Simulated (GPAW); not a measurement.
# Calculated records

```
! title: A GW chain in GPAW: BaBr2 (2H monolayer)
! method: DFT, PBE, plane waves, PAW (and 1 further level or step)
! program: GPAW 26.7.0
! settings of one run: cutoff 550 eV, GPAW PAW setups 1.2.1 data release, 6×6×1 k-mesh
! notes: Values taken over the cell’s volume include its vacuum. The start is a generated structure, not a measured one. Limits: no spin-orbit coupling. Bands and cutoff are finite, so the gap is not at the basis limit. The miss can reach some tenths of an eV and take either sign; the mesh is an error of its own.
! PBE gap: 4.22 eV, indirect
! G0W0 gap on the mesh: 6.83 eV
! GW settings: 6×6×1 mesh, 218 bands, screening to 48 eV, full frequency, Hilbert transform
! known limits: not at the basis limit; no spin-orbit coupling
CELL_PARAMETERS angstrom
4.68678 0.00000 0.00000
-2.34339 4.05887 0.00000
0.00000 0.00000 15.20000
ATOMIC_POSITIONS crystal
Ba 0.33333 0.66667 0.50000
Br 0.66667 0.33333 0.62113
Br 0.66667 0.33333 0.37887
```

Measured cost of this study's runs, whether or not they are used above (GPAW, PBE, BaBr2, 3 atoms), on shared hosts:

| run | k-mesh | cutoff | bands | screening cutoff | frequencies | hardware | wall time |
| --- | --- | --- | --- | --- | --- | --- | --- |
| relaxation | 6×6×1 | 550 eV | – | – | – | 8 MPI ranks of Arm Neoverse V1 | 26 s |
| SCF | 9×9×1 | 450 eV | – | – | – | 8 MPI ranks of Arm Neoverse V1 | 8.1 s |
| bands | – | 450 eV | – | – | – | 8 MPI ranks of Arm Neoverse V1 | 14 s |
| states at fixed density | 6×6×1 | 450 eV | 479 | – | – | 7 MPI ranks of Arm Neoverse V1 | 3.9 min |
| G0W0 | 6×6×1 | 450 eV | 218 | 48 eV | full frequency | 8 MPI ranks of Arm Neoverse V1 | 1.7 min |

Each time is that of one step. Some steps read the files of earlier runs, which need not all be listed here.

[Paths, hosts, dates, memory and timing lines, banners, echoed tables and standing remarks are left out of the program output.]

[Logs are printed without paths, hosts, clocks, repeated set-up lines and the standing remarks that a program may print on its own settings, such as how far it seeks lower states.]

[Runs of the session that timed out or met a known fault of the program may be left out.]

[Hosts, paths, dates, database ids (printed as entryN), source tags and the programs' standing remarks are cut or masked in the printed files.]
